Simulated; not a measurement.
# NaH (model cell, started as NiAs type): phonons and vibrational spectra, part 2 of 3

Task: relax NaH (model cell, started as NiAs type), then find its harmonic phonons.

DFT PBE, scalar-relativistic, plane waves, PAW; PAW set soft_1.

So far. Step 3 (Relaxation): Little changed from the start: no atom moved by 0.005 Å and no cell edge by 0.1 %. The relaxed cell has a = 3.345, c = 5.886 Å (conventional setting).

The structure was built from a prototype and need not be the compound's stable phase.

## 4. Relaxing to small forces for the phonons

Phonons need a cell at rest on their own settings, so the relaxation is repeated with tight tolerances on forces and stress on the k mesh and occupations of the first response run.

The input, input.yaml:

```yaml
crystal:
  lattice:
    - [3.3445362967, 0.0, 0.0]
    - [-1.6722681483, 2.8964533968, 0.0]
    - [0.0, 0.0, 5.886107878]
  atoms:
    - { symbol: Na, position: [0.0, 0.0, 0.0] }
    - { symbol: Na, position: [0.0, 0.0, 0.5] }
    - { symbol: H, position: [0.3333333333, 0.6666666667, 0.25] }
    - { symbol: H, position: [0.6666666667, 0.3333333333, 0.75] }
kpoints:
  mp_grid: { grid: [9, 9, 4] }
hamiltonian:
  xc: pbe
  pseudopotentials: { kind: paw, paw: { folder: soft_1 } }
scf:
  occupations: { method: fixed }
output:
  forces: true
  stress: true
  eigenvalues: true
  write_density: true
  write_potential: true
  elf: true
  volumetric_format: npy
relax:
  adjacent_minimum: "off"
  f_tol: 0.001
  max_steps: 60
  cell: { stress_tol: 0.01 }
```

On the command line:

```console
dft run input.yaml --threads 4 --pin off --max-ram 10240MiB --backend cpu --events-out ev --progress --plain --runs-dir out
```

Numbers of over 12 decimals in the logs are rounded to 6 here.

What it wrote:

```text
[...]
Crystal: 4 atoms, lattice volume = 57.020 Å³
Basis set: ecut = 420 eV, 1135 PW (Γ), exchange–correlation on 48×48×80 points (8 copies of the dense FFT grid, shifted against one another)
Bands: 14, of which v1, the nominal top of the filled ones, is band 10 counted from 1 (9 counted from 0)
Symmetry: 24 space group operations
[...]
k-points: 36 of 324
[...]
--- Relaxed structure (1 steps of the walk, 1 accepted, 1 SCFs on fresh bases) ---
[...]
cell:  # Å, volume = 57.0205 Å³
    - [3.344536, -2.88674129962974e-11, 0.0]
    - [-1.672268, 2.896453, 0.0]
    - [0.0, 0.0, 5.886107878]
  atoms:
    - { symbol: Na, position: [0.0, 0.0, 0.0] }
    - { symbol: Na, position: [0.0, 0.0, 0.5] }
    - { symbol: H, position: [0.333333, 0.666667, 0.25] }
    - { symbol: H, position: [0.666667, 0.333333, 0.75] }
[key lines of the parts left out:]
SCF converged after 6 iterations
Free energy (F): -3005.186256 eV
Fermi energy:    0.683233 eV
P = ⅓ Tr σ = 0.0026 GPa (0.026 kbar)
```

The job ended after 1.3 s (4 threads of Arm Neoverse V1, shared host; peak memory 0.31 GiB).

Little changed from the start: no atom moved by 0.005 Å and no cell edge by 0.1 %.

Numbers from this step:

```
pressure : 0.002632 GPa
```

Valence density in the ac plane at fractional y = 0.000, with atoms of Na within 0.2 Å of it. It is the smooth field of the valence electrons, not physical close to the nuclei.

Ten steps, logarithmic in the rise over the least value, from '0' (0 e/Å³) to '9' (24 e/Å³):
```
99741000000001479
77521000000001257
44210000000000124
11100000000000011
00000000000000000
00000000000000000
00000000000000000
00000000000000000
00000000000000000
00000000000000000
11100000000000011
44210000000000124
77521000000001257
99741000000001479
99741000000001479
99741000000001479
77521000000001257
44210000000000124
11100000000000011
00000000000000000
00000000000000000
00000000000000000
00000000000000000
00000000000000000
00000000000000000
11100000000000011
44210000000000124
77521000000001257
99741000000001479
99741000000001479
```
Columns run along a (3.3 Å), rows up along c (5.9 Å). Atoms in or near the plane, at fractional coordinates: Na at (0.00, 0.00), Na at (0.00, 0.50).

Electrostatic potential energy in the ac plane at fractional y = 0.000, with atoms of Na within 0.2 Å of it. With pseudopotentials it is smooth inside the atoms' cores, unlike the true potential.

Ten even steps from '0' (-87 eV) to '9' (6 eV):
```
00368999999998630
23579999999999753
66789999999999876
88999999999999998
99999999999999999
99999999999999999
99999999999999999
99999999999999999
99999999999999999
99999999999999999
88999999999999998
66789999999999876
23579999999999753
00368999999998630
00268999999998620
00368999999998630
23579999999999753
66789999999999876
88999999999999998
99999999999999999
99999999999999999
99999999999999999
99999999999999999
99999999999999999
99999999999999999
88999999999999998
66789999999999876
23579999999999753
00368999999998630
00268999999998620
```
Columns run along a (3.3 Å; values clipped at the 3rd and 97th percentile), rows up along c (5.9 Å). Atoms in or near the plane, at fractional coordinates: Na at (0.00, 0.00), Na at (0.00, 0.50).

ELF in the ac plane at fractional y = 0.000, with atoms of Na within 0.2 Å of it. It is the smooth field of the valence electrons, not physical close to the nuclei.

Ten even steps from '_' (0.01) to '@' (0.96):
```
--==++**--________________--**++==
++++**++..______....______..++**++
****++::______..----..______::++**
----..______..++####++..______..--
__________..==%%@@@@%%==..________
________..--##@@@@@@@@##--..______
________::++%%@@@@@@@@%%++::______
________::++%%@@@@@@@@%%++::______
________..--##@@@@@@@@##--..______
__________..==%%@@@@%%==..________
----..______..++####++..______..--
****++::______..----..______::++**
++++**++..______....______..++**++
--==++**--________________--**++==
..--++**--________________--**++--
--==++**--________________--**++==
++++**++..______....______..++**++
****++::______..----..______::++**
----..______..++####++..______..--
__________..==%%@@@@%%==..________
________..--##@@@@@@@@##--..______
________::++%%@@@@@@@@%%++::______
________::++%%@@@@@@@@%%++::______
________..--##@@@@@@@@##--..______
__________..==%%@@@@%%==..________
----..______..++####++..______..--
****++::______..----..______::++**
++++**++..______....______..++**++
--==++**--________________--**++==
..--++**--________________--**++--
```
Columns run along a (3.3 Å), rows up along c (5.9 Å). Atoms in or near the plane, at fractional coordinates: Na at (0.00, 0.00), Na at (0.00, 0.50).

The forces vanish by symmetry and the pressure is 0.003 GPa, within the tolerances set. The cell now holds 14.26 Å³/atom.

## 5. Modes at Γ

The zone centre comes first: it holds the modes that light can see, as far as symmetry allows. The response to a homogeneous field gives the Born charges and the dielectric tensor, and its change with displacement the Raman tensors.

input.yaml, the sections that differ from step 4:

```yaml
output:
  eigenvalues: true
phonons:
  method: dfpt
  dielectric: true
  rigid_motions: translations
  raman: true
# crystal, kpoints, hamiltonian, scf: as in step 4
# relax: removed
```

What it wrote:

```text
[...]
Crystal: 4 atoms, lattice volume = 57.020 Å³
Basis set: ecut = 420 eV, 1135 PW (Γ), exchange–correlation on 48×48×80 points (8 copies of the dense FFT grid, shifted against one another)
Bands: 14, of which v1, the nominal top of the filled ones, is band 10 counted from 1 (9 counted from 0)
Symmetry: 24 space group operations
k-points: 95 of 324 (irreducible under 2 space group operations, time reversal used)
[...]
SCF iter   1: F=—  HF=-3005.773017 eV  |F-HF|=—  |Δ(HF+E_count)|=         —  Δρ=5.21e-2  dr2=1.80e0  ethr=3.10e-3  ⟨swp⟩=4.0  Hψ=5468  notcnv=0  defer=139
[...]
SCF iter   7: F=-3005.186256 eV  HF=-3005.186256 eV  |F-HF|=9.46e-11  |Δ(HF+E_count)|=   5.45e-9  Δρ=3.74e-7  dr2=4.33e-11  ethr=1.00e-12  ⟨swp⟩=7.7  Hψ=8770  notcnv=0
SCF 1 converged in 7 iterations: F = -3005.186256 eV  dr2 = 4.33e-11
[...]
NSCF: frozen V_eff on 4 k-points
DFPT response loops at Γ: preconditioner auto → Resta (q_TF=auto, 2.291 Å⁻¹)  ε∞=4.2 (no band partly filled); β = 1.00, the filter's whole step (`scf.mixing.beta` (0.50) is not read by the response loops at its default; to damp them type it under 1.00, their step now; it binds the ground state too); Broyden in place of MSR1
── the response to a field inside a basis, on 14×14×8 k-points: an SCF that follows is theirs, and a resumed run solves both again ──
Bands: 11, of which v1, the nominal top of the filled ones, is band 10 counted from 1 (9 counted from 0)
k-points: 224 of 1568 (irreducible under 8 space group operations)
[...]
Eigensolver: Dense (224 Hₖ)
SCF iter   1: F=—  HF=-3005.185055 eV  |F-HF|=—  |Δ(HF+E_count)|=         —  Δρ=1.80e-4  dr2=3.27e-6  ethr=1.00e-1
[...]
SCF iter   4: F=-3005.185062 eV  HF=-3005.185062 eV  |F-HF|=7.59e-11  |Δ(HF+E_count)|=   4.92e-9  Δρ=6.26e-7  dr2=7.25e-11  ethr=6.90e-11
SCF 1 converged in 4 iterations: F = -3005.185062 eV  dr2 = 7.25e-11
[...]
SCF converged after 7 iterations
Free energy (F): -3005.186256 eV
[...]
Internal energy: -3005.186256 eV  (E = F + TS)
E sigma→0 (E₀):  -3005.186256 eV
Fermi energy:    0.683231 eV
[...]
--- Band table (eV; the first three rows and the last of 95) ---
  k-point 0: bands = [... 6 lower, -21.5604, -21.5420, -2.8702, -0.4517, 4.0526, 10.9147, 11.9854, 14.4192]
  k-point 1: bands = [... 6 lower, -21.5630, -21.5630, -2.6321, -1.0198, 5.0454, 9.6497, 12.1383, 13.2247]
  k-point 2: bands = [... 6 lower, -21.5693, -21.5693, -1.9570, -1.9570, 7.2121, 7.2121, 12.5553, 12.5553]
  k-point 94: bands = [... 6 lower, -21.5971, -21.5971, -0.1626, -0.1626, 6.2098, 6.2098, 9.1124, 9.1124]
--- Phonons (Γ-DFPT): 4 representative perturbations + reference, on 95 of 324 k-points (Σ response iterations 14) ---
  k mesh reduced under 2 symmetry operations, with k and −k counted as one. Each operation leaves every solved perturbation unchanged. A smaller set is not considered because the run solves the response to a homogeneous field
  ASR residual: 2.299e-4 → 0.000e0 eV/Å²; symmetrization residual: 1.066e-6 eV/Å²
  ASR residual per site (eV/Å²): 1.19e-5 1.19e-5 2.30e-4 2.30e-4
  Γ frequencies (cm⁻¹): 0.00 0.00 0.00 66.62 66.62 265.65 473.00 473.00 498.16 528.00 528.00 883.72
  ε∞ (high-frequency dielectric tensor):
        3.107712     0.000000    -0.000000
        0.000000     3.107712     0.000000
       -0.000000     0.000000     3.134930
  ε⁰ (static dielectric tensor: ions relaxed, cell fixed):
       10.607385    -0.000000     0.000000
       -0.000000    10.607385     0.000000
        0.000000     0.000000    10.078831
  ε⁰ − ε∞ (ionic part):
        7.499673    -0.000000     0.000000
       -0.000000     7.499673     0.000000
        0.000000     0.000000     6.943901
  softest optical mode at Γ: 66.62 cm⁻¹; the repairs (sum rule, projections) moved no ω² at Γ by more than (8.09 cm⁻¹)²
  Born effective charges Z* (e; rows j = field, columns β = displacement):
    site 0:
         0.96892   -0.00000   -0.00000
        -0.00000    0.96892    0.00000
        -0.00000    0.00000    0.98192
    site 1:
         0.96892   -0.00000    0.00000
        -0.00000    0.96892   -0.00000
         0.00000    0.00000    0.98192
    site 2:
        -0.96892    0.00000    0.00000
         0.00000   -0.96892   -0.00000
        -0.00000   -0.00000   -0.98192
    site 3:
        -0.96892    0.00000    0.00000
         0.00000   -0.96892   -0.00000
        -0.00000   -0.00000   -0.98192
  Z* charge neutrality: 2.620e-4 e pre-enforcement
  solved inside a basis spanned on kpoints, on 14×14×8 k-points: ε∞ is read to err by 6.9e-3, Z* by 9.6e-3 e (field_mesh: kpoints solves on kpoints); Z* is corrected for what the basis lacks
  Raman tensors (in the event stream and the table raman_tensors.tsv): an entry may err by 6.0e-4 Å², one of the second-order susceptibility by 1.5e-20 pm/V (basis, points and sum rule); their sum over the sites missed zero by 3.331e-16 Å² ahead of its enforcement
  optical modes at Γ without the LO–TO term, one row a degenerate level:
      ω (cm⁻¹)  modes    IR ((D/Å)²/amu)  static Raman (Å⁴/amu)  depolarisation
         66.62      2             0.0000                 0.0000               —
        265.65      1             0.0000                 0.0000               —
        473.00      2            89.7164                 0.0000               —
        498.16      1            46.0700                 0.0000               —
        528.00      2             0.0000                26.6718           0.750
        883.72      1             0.0000                 0.0000               —
  optical modes at Γ + LO–TO along q̂ = [1.0000, 0.0000, 0.0000]:
      ω (cm⁻¹)  modes    IR ((D/Å)²/amu)  static Raman (Å⁴/amu)  depolarisation
         66.62      2             0.0000                 0.0000               —
        265.65      1             0.0000                 0.0000               —
        473.00      1            44.8582                 0.0000               —
        498.16      1            46.0700                 0.0000               —
        528.00      2             0.0000                26.6718           0.750
        873.87      1            44.8582                 0.0000               —
        883.72      1             0.0000                 0.0000               —
  optical modes at Γ + LO–TO along q̂ = [0.0000, 1.0000, 0.0000]:
      ω (cm⁻¹)  modes    IR ((D/Å)²/amu)  static Raman (Å⁴/amu)  depolarisation
         66.62      2             0.0000                 0.0000               —
        265.65      1             0.0000                 0.0000               —
        473.00      1            44.8582                 0.0000               —
        498.16      1            46.0700                 0.0000               —
        528.00      2             0.0000                26.6718           0.750
        873.87      1            44.8582                 0.0000               —
        883.72      1             0.0000                 0.0000               —
  optical modes at Γ + LO–TO along q̂ = [0.0000, 0.0000, 1.0000]:
      ω (cm⁻¹)  modes    IR ((D/Å)²/amu)  static Raman (Å⁴/amu)  depolarisation
         66.62      2             0.0000                 0.0000               —
        265.65      1             0.0000                 0.0000               —
        473.00      2            89.7164                 0.0000               —
        528.00      2             0.0000                26.6718           0.750
        883.72      1             0.0000                 0.0000               —
        893.23      1            46.0700                 0.0000               —
```

Wall time 3.1 min (4 threads); peak memory 1.5 GiB; 12 min of CPU time.

This step gave:

| Item | Value |
| --- | --- |
| sum-rule residual before enforcement | 2.30e-4 eV/Å² |
| miss of the charge sum rule | 2.62e-4 e |
| estimated error of the dielectric tensor | 0.006884 |
| estimated error of the Born charges | 0.009625 e |
| point group | 6/mmm |
| highest optical mode at the zone centre (no LO-TO term) | 883.7 cm⁻¹ |
| lowest optical zone-centre mode | 66.62 cm⁻¹ |
| mean high-frequency dielectric constant | 3.117 |
| largest Born charge (third of the trace) | 0.9732 e |
| mean static dielectric constant | 10.43 |
| top of the zone-centre spectrum with the field | 893.2 cm⁻¹ |

Without the LO-TO term. Patterns of degenerate modes are one choice out of their space. The modes at Γ (shares of kinetic energy by element, %):

```
mode  frequency (cm⁻¹)  symmetry  Na %  H %
   1               0.0  acoustic    96    4
   2               0.0  acoustic    96    4
   3               0.0  acoustic    96    4
   4              66.6       E2u   100    0
   5              66.6       E2u   100    0
   6             265.6       B2u   100    0
   7             473.0       E1u     4   96
   8             473.0       E1u     4   96
   9             498.2       A2u     4   96
  10             528.0       E2g     0  100
  11             528.0       E2g     0  100
  12             883.7       B1g     0  100
```

Displacements in mode 4 (66.6 cm⁻¹), the largest set to 1:
```
Na1  0.00 -1.00  0.00
Na2  0.00  1.00  0.00
H3   0.00  0.00  0.00
H4   0.00  0.00  0.00
```

Displacements in mode 10 (528.0 cm⁻¹), the largest set to 1:
```
Na1  0.00  0.00  0.00
Na2  0.00  0.00  0.00
H3   0.10  1.00  0.00
H4  -0.10 -1.00  0.00
```

Optical modes at the zone centre, without and with the macroscopic field of the longitudinal modes; each column is sorted by frequency, so a row need not hold one and the same mode. Modes with and without the field, by row:

```
rank among optical modes  no field (cm⁻¹)  q along (1, 0, 0) (cm⁻¹)  q along (0, 0, 1) (cm⁻¹)
                       1             66.6                      66.6                      66.6
                       2             66.6                      66.6                      66.6
                       3            265.6                     265.6                     265.6
                       4              473                       473                       473
                       5              473                     498.2                       473
                       6            498.2                       528                       528
                       7              528                       528                       528
                       8              528                     873.9                     883.7
                       9            883.7                     883.7                     893.2
```

Born charge (rows field, columns displacement) (e), principal values of the symmetric part by kind of site:

```
atom  atoms with these values      low   middle     high     mean
 Na1                        2   0.9689   0.9689   0.9819   0.9732
  H3                        2  -0.9819  -0.9689  -0.9689  -0.9732
```

In full for H3:

```
-0.9689  0.0000  0.0000
 0.0000 -0.9689  0.0000
 0.0000  0.0000 -0.9819
```

High-frequency dielectric tensor:

```
3.11 0.00 0.00
0.00 3.11 0.00
0.00 0.00 3.13
```

Static dielectric tensor (ions relaxed, fixed cell):

```
10.61  0.00  0.00
 0.00 10.61  0.00
 0.00  0.00 10.08
```

Transverse modes. Lines of the infrared spectrum (strongest = 100):

```
position (cm⁻¹)  label  relative intensity
             67    E2u                 0.0
            266    B2u                 0.0
            473    E1u                 100
            498    A2u                  51
            528    E2g                 0.0
            884    B1g                 0.0
```

Activity x (w_L - w)^4 (n + 1)/w, 532 nm, 300 K; modes without the macroscopic field alone. Lines of the Raman spectrum (strongest = 100):

```
position (cm⁻¹)  label  relative intensity
             67    E2u                 0.0
            266    B2u                 0.0
            473    E1u                 0.0
            498    A2u                 0.0
            528    E2g                 100
            884    B1g                 0.0
```

Before it was imposed, the acoustic sum rule was missed by 2.3e-4 eV/Å² and the charge sum rule by 2.6e-4 e. Small misses are needed for a sound result but don't prove that mesh and cutoff are converged. The lowest optical mode is real, 66.6 cm⁻¹.

(Continued in part 3 of 3.)

[Logs are printed without paths, hosts, clocks, repeated set-up lines and the standing remarks that a program may print on its own settings, such as how far it seeks lower states.]

[Hosts, paths, dates, database ids (printed as entryN), source tags and the programs' standing remarks are cut or masked in the printed files.]
